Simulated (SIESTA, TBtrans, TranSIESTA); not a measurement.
# Ge chain with one bond drawn out by 0.3 Å: electron transport, first of a series, part 2 of 4

How does the conductance change along a series of junctions, the first being Ge chain with one bond drawn out by 0.3 Å? The current runs along the third cell vector; the first and last atoms are layers of the leads.

SIESTA 5.4.2, TranSIESTA 5.4.2 and TBtrans 5.4.2; PBE, numerical atomic orbitals (DZP), PseudoDojo norm-conserving files converted to PSML; Green functions with half-infinite leads (the session's first sound run).

So far. Step 2 (Bulk run of the lead): SIESTA lists orbital radii in bohr. The longest on the lead's atoms, 7.00 bohr, is 3.70 Å, so two such orbitals overlap up to 7.40 Å; the nearest atoms of layers two apart are 11.75 Å apart. The projectors of the pseudopotentials let the Hamiltonian reach a little farther than the overlap. Step 3 (Self-consistent junction, 0 V, case stretch 0.3 Å): The open region is not held to a fixed charge; it ends 0.0066 electron under neutrality, which is small.

**4. T(E) at 0 V, case stretch 0.3 Å**

This step: PBE, numerical atomic orbitals (DZP), PseudoDojo norm-conserving files converted to PSML; open system by non-equilibrium Green functions (TBtrans 5.4.2).

T(E) comes from the Green function of the saved Hamiltonian with both leads attached, energy by energy.

TBT.fdf

```
TS.Voltage 0 eV
%block TBT.k
  1 0 0 0.0
  0 1 0 0.0
  0 0 1 0.0
%endblock TBT.k
%block TBT.Contour.line
  from -2.0125 eV to 2.0125 eV
  delta 0.025 eV
  method mid-rule
%endblock TBT.Contour.line
TBT.T.Bulk true
TBT.DOS.Gf true
TBT.T.Eig 3
TBT.Elecs.Eta 0.0001 eV
TBT.DOS.A true
TBT.Current.Orb true
%include DEV.fdf
```

Run with:

```bash
OMP_NUM_THREADS=1 mpirun -n 2 tbtrans TBT.fdf > s0.tbt0.out
```

The program printed:

```text
[set-up: chosen lines alone; mixer, timer, moment and ruler lines and repeats of a warning are left out throughout]
                           *  WELCOME TO TBtrans  *
reinit: Reading from file TBT.fdf
reinit: System Label: DEV
tbt: Number of transport k-points = 1
tbt: Electronic temperature (reference)             =  300.0000 K
tbt: No applied bias
tbt:           >> Electrodes <<
tbt: >> Left
tbt:   Chemical shift                               =    0.000000 eV
tbt:   Electronic temperature                       =  300.000000 K
tbt:   Electrode self-energy imaginary Eta          =  0.1000E-03 eV
tbt: >> Right
tbt:   Chemical shift                               =    0.000000 eV
tbt:   Electronic temperature                       =  300.000000 K
tbt:   Electrode self-energy imaginary Eta          =  0.1000E-03 eV
ts:              >> TBtrans contour <<
 Left principal cell is perfect!
 Right principal cell is perfect!
Region (4): [A]-device
  [ 5 -- 8 ]
  [ 1 -- 4 ]
  [ 5 -- 7 ]
  [ 9 -- 12 ]
  [ 6 -- 8 ]
Region (2): [TRI] device region
tbt: [memory] sum of electrode and sparse: 1.084 MB
tbt: Estimated file size of DEV.TBT.nc: 2.944 MB
[...]
Currents (ensure entire Fermi function window):
Left -> Right, V [V] / I [A]:  0.00000     V /  0.00000     A
Left -> Right, V [V] / P [W]:  0.00000     V /  0.00000     W
```

Run time: 4.4 s. Hardware: 2 MPI ranks of Arm Neoverse V1, shared host; peak memory 0.18 GiB.

Numbers from this step:

| Item | Value |
| --- | --- |
| transmission at the Fermi level | 2.738 |
| open channels of the lead | 2.999 |
| conductance | 2.738 G₀ |
| thermopower | 0.03172 μV/K |

One spin. Transmission against energy, zero at the Fermi level:

```
energy (eV)  transmission
     -2.000         0.913
     -1.900         0.915
     -1.800         0.917
     -1.700         0.919
     -1.600         0.920
     -1.500         0.922
     -1.400         0.923
     -1.300         0.924
     -1.200         0.925
     -1.100          1.32
     -1.000          1.86
     -0.900          2.20
     -0.800          2.41
     -0.700          2.54
     -0.600          2.63
     -0.500          2.68
     -0.400          2.71
     -0.300          2.72
     -0.200          2.73
     -0.100          2.74
     -0.050          2.74
      0.000          2.74
      0.100          2.74
      0.200          2.73
      0.300          2.73
      0.400          2.72
      0.500          2.71
      0.600          2.71
      0.700          2.70
      0.800          2.69
      0.900          2.69
      1.000          2.68
      1.100          2.68
      1.200          2.67
      1.300          2.67
      1.400          2.66
      1.500          2.66
      1.600          2.66
      1.700          2.66
      1.800          2.66
      1.900          2.66
      2.000          2.66
```

Mulliken DOS an atom, one spin over height of the atomic layer and energy from the Fermi level.

Ten even steps from '0' (0.06 states/eV) to '9' (1.04 states/eV), each cell a mean:
```
2222
2222
1221
1331
1331
1331
1331
1331
2442
2442
2442
3553
3553
4664
6776
8888
9889
2112
0000
0000
0000
0000
```
Columns: height of the atomic layer (Å) from 10.6 to 17.9 (not evenly spaced); rows upwards: energy from the Fermi level (eV) from -2 to 2.

One spin. Open channels of the lead against energy, zero at the Fermi level:

```
energy (eV)  open channels of the lead
     -2.000                      1.000
     -1.900                      1.000
     -1.800                      1.000
     -1.700                      1.000
     -1.600                      1.000
     -1.500                      1.000
     -1.400                      1.000
     -1.300                      1.000
     -1.200                      1.000
     -1.100                       3.00
     -1.000                       3.00
     -0.900                       3.00
     -0.800                       3.00
     -0.700                       3.00
     -0.600                       3.00
     -0.500                       3.00
     -0.400                       3.00
     -0.300                       3.00
     -0.200                       3.00
     -0.100                       3.00
      0.000                       3.00
      0.100                       3.00
      0.200                       3.00
      0.300                       3.00
      0.400                       3.00
      0.500                       3.00
      0.600                       3.00
      0.700                       3.00
      0.800                       3.00
      0.900                       3.00
      1.000                       3.00
      1.100                       3.00
      1.200                       3.00
      1.300                       3.00
      1.400                       3.00
      1.500                       3.00
      1.600                       3.00
      1.700                       3.00
      1.800                       3.00
      1.900                       3.00
      2.000                       3.00
```

One spin; device region. The density of states, device by energy, zero at the Fermi level; read off at these points:

```
energy (eV)  density of states, device (states/eV)
       -2.0                                  0.266
       -1.9                                  0.264
       -1.8                                  0.263
       -1.7                                  0.262
       -1.6                                  0.262
       -1.5                                  0.261
       -1.4                                  0.260
       -1.3                                  0.260
       -1.2                                  0.260
       -1.1                                   3.23
       -1.0                                   3.94
       -0.9                                   3.77
       -0.8                                   3.42
       -0.7                                   3.07
       -0.6                                   2.76
       -0.5                                   2.51
       -0.4                                   2.30
       -0.3                                   2.13
       -0.2                                   1.99
       -0.1                                   1.87
        0.0                                   1.77
        0.1                                   1.68
        0.2                                   1.60
        0.3                                   1.54
        0.4                                   1.48
        0.5                                   1.43
        0.6                                   1.38
        0.7                                   1.35
        0.8                                   1.32
        0.9                                   1.29
        1.0                                   1.27
        1.1                                   1.25
        1.2                                   1.24
        1.3                                   1.23
        1.4                                   1.23
        1.5                                   1.22
        1.6                                   1.22
        1.7                                   1.23
        1.8                                   1.23
        1.9                                   1.24
        2.0                                   1.25
```

The eigenchannel transmission by energy, zero at the Fermi level:

```
energy (eV)  channel 1  channel 2  channel 3
     -2.000      0.913    2.4e-11    2.4e-11
     -1.900      0.915    2.3e-11    2.3e-11
     -1.800      0.917    2.2e-11    2.2e-11
     -1.700      0.919    2.0e-11    2.0e-11
     -1.600      0.920    1.8e-11    1.8e-11
     -1.500      0.922    1.8e-11    1.4e-11
     -1.400      0.923    4.5e-11    4.5e-11
     -1.300      0.924    4.2e-10    4.2e-10
     -1.200      0.925     1.4e-8     1.4e-8
     -1.100      0.926      0.198      0.198
     -1.000      0.927      0.464      0.464
     -0.900      0.928      0.636      0.636
     -0.800      0.929      0.742      0.742
     -0.700      0.930      0.807      0.807
     -0.600      0.931      0.847      0.847
     -0.500      0.932      0.872      0.872
     -0.400      0.932      0.887      0.887
     -0.300      0.933      0.896      0.896
     -0.200      0.934      0.900      0.900
     -0.100      0.934      0.902      0.902
      0.000      0.935      0.902      0.902
      0.100      0.936      0.900      0.900
      0.200      0.936      0.898      0.898
      0.300      0.937      0.895      0.895
      0.400      0.937      0.891      0.891
      0.500      0.938      0.887      0.887
      0.600      0.938      0.884      0.884
      0.700      0.938      0.880      0.880
      0.800      0.939      0.877      0.877
      0.900      0.939      0.873      0.873
      1.000      0.939      0.870      0.870
      1.100      0.940      0.868      0.868
      1.200      0.940      0.866      0.866
      1.300      0.940      0.864      0.864
      1.400      0.941      0.862      0.862
      1.500      0.941      0.861      0.861
      1.600      0.941      0.860      0.860
      1.700      0.941      0.859      0.859
      1.800      0.941      0.859      0.859
      1.900      0.941      0.859      0.859
      2.000      0.941      0.859      0.859
```

The conductance is 2.74 G0. The largest eigenchannels at the Fermi level pass 0.93, 0.90 and 0.90. By hand: With G0 = 2e²/h = 77.48 µS, G = 2.74 × 77.48 µS = 212 µS, a resistance of 4.71 kΩ. The shot noise follows from the channels: F = ΣT(1 − T)/ΣT = 0.238 / 2.74 = 0.087.

**5. The junction at zero bias, case stretch 0.7 Å**

This step: PBE, numerical atomic orbitals (DZP), PseudoDojo norm-conserving files converted to PSML; open system by non-equilibrium Green functions (TranSIESTA 5.4.2).

Changed here: stretch 0.7 Å.

DEV.fdf

```
SystemLabel DEV
NumberOfAtoms 12
NumberOfSpecies 1
%block ChemicalSpeciesLabel
  1 32 Ge
%endblock ChemicalSpeciesLabel
LatticeConstant 1.0 Ang
%block LatticeVectors
  9.000000 0.000000 0.000000
  0.000000 9.000000 0.000000
  0.000000 0.000000 28.900000
%endblock LatticeVectors
AtomicCoordinatesFormat Ang
%block AtomicCoordinatesAndAtomicSpecies
  4.500000 4.500000 1.175000 1
  4.500000 4.500000 3.525000 1
  4.500000 4.500000 5.875000 1
  4.500000 4.500000 8.225000 1
  4.500000 4.500000 10.575000 1
  4.500000 4.500000 12.925000 1
  4.500000 4.500000 15.975000 1
  4.500000 4.500000 18.325000 1
  4.500000 4.500000 20.675000 1
  4.500000 4.500000 23.025000 1
  4.500000 4.500000 25.375000 1
  4.500000 4.500000 27.725000 1
%endblock AtomicCoordinatesAndAtomicSpecies
XC.Functional GGA
XC.Authors PBE
PAO.BasisSize DZP
PAO.EnergyShift 0.01 Ry
PAO.SplitNorm 0.15
Mesh.Cutoff 250 Ry
ElectronicTemperature 300 K
Spin non-polarized
MaxSCFIterations 200
SCF.MustConverge true
SCF.DM.Tolerance 0.002
SCF.H.Tolerance 0.03 eV
TS.SCF.DM.Tolerance 0.0001
TS.SCF.H.Tolerance 2.205e-04 Ry
SCF.Mixer.Method Pulay
SCF.Mixer.Weight 0.1
SCF.Mixer.History 10
WriteMullikenPop 1
%block kgrid.MonkhorstPack
  1 0 0 0.0
  0 1 0 0.0
  0 0 6 0.0
%endblock kgrid.MonkhorstPack
%block TS.Elecs
  Left
  Right
%endblock TS.Elecs
%block TS.Elec.Left
  HS ELEC.TSHS
  DM-init bulk
  chemical-potential Left
  semi-inf-direction -A3
  electrode-position 1
  bulk true
  Eta 0.0001 eV
  Out-of-core true
  tbt.Out-of-core false
%endblock TS.Elec.Left
%block TS.Elec.Right
  HS ELEC.TSHS
  DM-init bulk
  chemical-potential Right
  semi-inf-direction +A3
  electrode-position end -1
  bulk true
  Eta 0.0001 eV
  Out-of-core true
  tbt.Out-of-core false
%endblock TS.Elec.Right
%block TS.ChemPots
  Left
  Right
%endblock TS.ChemPots
%block TS.ChemPot.Left
  mu V/2
  contour.eq
    begin
      C-Left
      T-Left
    end
%endblock TS.ChemPot.Left
%block TS.Contour.C-Left
  part circle
  from -50.0 eV + V/2 to -10 kT + V/2
  points 25
  method g-legendre
%endblock TS.Contour.C-Left
%block TS.Contour.T-Left
  part tail
  from prev to inf
  points 10
  method g-fermi
%endblock TS.Contour.T-Left
%block TS.ChemPot.Right
  mu -V/2
  contour.eq
    begin
      C-Right
      T-Right
    end
%endblock TS.ChemPot.Right
%block TS.Contour.C-Right
  part circle
  from -50.0 eV - V/2 to -10 kT - V/2
  points 25
  method g-legendre
%endblock TS.Contour.C-Right
%block TS.Contour.T-Right
  part tail
  from prev to inf
  points 10
  method g-fermi
%endblock TS.Contour.T-Right
TS.Elecs.Neglect.Principal true
TS.Contours.Eq.Pole 2.5 eV
%block TS.Contours.nEq
  neq
%endblock TS.Contours.nEq
%block TS.Contour.nEq.neq
  part line
  from -|V|/2 - 5 kT to |V|/2 + 5 kT
  delta 0.02 eV
  method mid-rule
%endblock TS.Contour.nEq.neq
SaveElectrostaticPotential true
DM.UseSaveDM true
SolutionMethod transiesta
TS.Voltage 0 eV
TS.SCF.dQ.Converge false
TS.Contours.nEq.Eta 0.005 eV
```

Run with:

```bash
OMP_NUM_THREADS=1 mpirun -n 2 siesta DEV.fdf > s1.scf0.out
```

The program printed:

```text
[...]
initatomlists: Number of atoms, orbitals, and projectors:     12   216   216
siesta: k-grid: Number of k-points = 4
ts: Voltage                                         =    0.0000 Volts
Attempting to read DM, EDM from TSDE file... Failed...
Attempting to read DM from file... Failed...
InitMesh: MESH = 90 x 90 x 288 = 2332800
[...]
iscf     Eharris(eV)        E_KS(eV)     FreeEng(eV)     dDmax    Ef(eV) dHmax(eV)
[...]
ts-scf:   11   -33476.143584   -33476.175109   -33476.175109  0.000383 -4.552668  0.016514
[...]
ts-q:    55.006    55.013     0.984    55.013     0.984 -0.121E-01
ts-scf:   14   -33476.197043   -33476.197612   -33476.197612  0.000014 -4.552668  0.000010
[...]
SCF Convergence by DM+H criterion
max |DM_out - DM_in|         :     0.0000144662
max |H_out - H_in|      (eV) :     0.0000101760
     Q(TS) - Q(dev)          :    -0.0120511220
SCF cycle converged after 14 iterations
Total charge                  [Q]  :    167.98795
Excess charge                [dQ]  : -1.20511E-02
siesta:         Total =  -29130.384309
siesta:         Fermi =      -4.552668
dhscf: Vacuum level (max, mean) =    0.016059   -0.025053 eV
Job completed
```

Run time: 38 s. Hardware: 2 MPI ranks; peak memory 0.68 GiB.

The open region is not held to a fixed charge; it ends 0.012 electron under neutrality, which is small.

**6. Transmission at zero bias, case stretch 0.7 Å**

This step: PBE, numerical atomic orbitals (DZP), PseudoDojo norm-conserving files converted to PSML; open system by non-equilibrium Green functions (TBtrans 5.4.2).

TBT.fdf is that of step 4.

Run with:

```bash
OMP_NUM_THREADS=1 mpirun -n 2 tbtrans TBT.fdf > s1.tbt0.out
```

The program printed:

```text
[set-up: chosen lines alone; mixer, timer, moment and ruler lines and repeats of a warning are left out throughout]
                           *  WELCOME TO TBtrans  *
reinit: Reading from file TBT.fdf
reinit: System Label: DEV
tbt: Number of transport k-points = 1
tbt: Electronic temperature (reference)             =  300.0000 K
tbt: No applied bias
tbt:           >> Electrodes <<
tbt: >> Left
tbt:   Chemical shift                               =    0.000000 eV
tbt:   Electronic temperature                       =  300.000000 K
[...]
tbt:   Chemical shift                               =    0.000000 eV
tbt:   Electronic temperature                       =  300.000000 K
tbt:   Electrode self-energy imaginary Eta          =  0.1000E-03 eV
ts:              >> TBtrans contour <<
 Left principal cell is perfect!
 Right principal cell is perfect!
Region (4): [A]-device
  [ 5 -- 8 ]
  [ 1 -- 4 ]
  [ 5 -- 7 ]
  [ 9 -- 12 ]
  [ 6 -- 8 ]
Region (3): [TRI] device region
tbt: [memory] sum of electrode and sparse: 1.064 MB
tbt: Estimated file size of DEV.TBT.nc: 2.710 MB
[...]
Currents (ensure entire Fermi function window):
Left -> Right, V [V] / I [A]:  0.00000     V /  0.00000     A
Left -> Right, V [V] / P [W]:  0.00000     V /  0.00000     W
```

The job ended after 4.4 s (2 MPI ranks; peak memory 0.19 GiB).

One spin. Table of transmission by energy, zero at the Fermi level:

energy (eV), transmission and a bar from the least value:
```
   -2.000       0.62 
   -1.800       0.63 
   -1.600       0.64 #
   -1.400       0.65 #
   -1.200       0.66 #
   -1.000       0.82 #####
   -0.800       1.15 #############
   -0.600       1.49 ######################
   -0.400       1.70 ###########################
   -0.200       1.80 #############################
    0.000       1.83 ##############################
    0.200       1.81 ##############################
    0.400       1.78 #############################
    0.600       1.74 ############################
    0.800       1.71 ###########################
    1.000       1.69 ###########################
    1.200       1.68 ##########################
    1.400       1.67 ##########################
    1.600       1.67 ##########################
    1.800       1.68 ##########################
    2.000       1.69 ###########################
```

The conductance is 1.82 G0, 0.67 times that of the case stretch 0.3 Å. The largest eigenchannels at the Fermi level pass 0.70, 0.56 and 0.56.

**7. Self-consistent junction, 0 V, case stretch 1.2 Å**

This step: PBE, numerical atomic orbitals (DZP), PseudoDojo norm-conserving files converted to PSML; open system by non-equilibrium Green functions (TranSIESTA 5.4.2).

Changed here: stretch 1.2 Å.

DEV.fdf: that of step 5 with these lines changed.

```diff
@@ -10,3 +10,3 @@
   0.000000 9.000000 0.000000
-  0.000000 0.000000 28.900000
+  0.000000 0.000000 29.400000
 %endblock LatticeVectors
@@ -20,8 +20,8 @@
   4.500000 4.500000 12.925000 1
-  4.500000 4.500000 15.975000 1
-  4.500000 4.500000 18.325000 1
-  4.500000 4.500000 20.675000 1
-  4.500000 4.500000 23.025000 1
-  4.500000 4.500000 25.375000 1
-  4.500000 4.500000 27.725000 1
+  4.500000 4.500000 16.475000 1
+  4.500000 4.500000 18.825000 1
+  4.500000 4.500000 21.175000 1
+  4.500000 4.500000 23.525000 1
+  4.500000 4.500000 25.875000 1
+  4.500000 4.500000 28.225000 1
 %endblock AtomicCoordinatesAndAtomicSpecies
```

Run with:

```bash
OMP_NUM_THREADS=1 mpirun -n 2 siesta DEV.fdf > s2.scf0.out
```

The program printed:

```text
[...]
initatomlists: Number of atoms, orbitals, and projectors:     12   216   216
siesta: k-grid: Number of k-points = 4
ts: Voltage                                         =    0.0000 Volts
Attempting to read DM, EDM from TSDE file... Failed...
Attempting to read DM from file... Failed...
InitMesh: MESH = 90 x 90 x 288 = 2332800
[...]
iscf     Eharris(eV)        E_KS(eV)     FreeEng(eV)     dDmax    Ef(eV) dHmax(eV)
[...]
ts-scf:   10   -33476.082392   -33476.022774   -33476.022774  0.001101 -4.563924  0.031718
[...]
ts-q:    54.991    55.013     0.989    55.013     0.989 -0.180E-01
ts-scf:   13   -33475.980048   -33475.979290   -33475.979290  0.000031 -4.563924  0.000029
[...]
SCF Convergence by DM+H criterion
max |DM_out - DM_in|         :     0.0000313542
max |H_out - H_in|      (eV) :     0.0000293395
     Q(TS) - Q(dev)          :    -0.0180128940
SCF cycle converged after 13 iterations
Total charge                  [Q]  :    167.98199
Excess charge                [dQ]  : -1.80129E-02
siesta:         Total =  -29130.165987
siesta:         Fermi =      -4.563924
dhscf: Vacuum level (max, mean) =    0.016059   -0.050268 eV
Job completed
```

Elapsed: 38 s, on 2 MPI ranks; peak memory 0.71 GiB.

The open region is not held to a fixed charge; it ends 0.018 electron under neutrality, which is small.

[end of part 2 of 4]

[Logs are printed without paths, hosts, clocks, repeated set-up lines and the standing remarks that a program may print on its own settings, such as how far it seeks lower states.]

[Hosts, paths, dates, database ids (printed as entryN), source tags and the programs' standing remarks are cut or masked in the printed files.]

[The hand estimate by Mott's formula is printed only where it lies within 25 % of the full integral.]
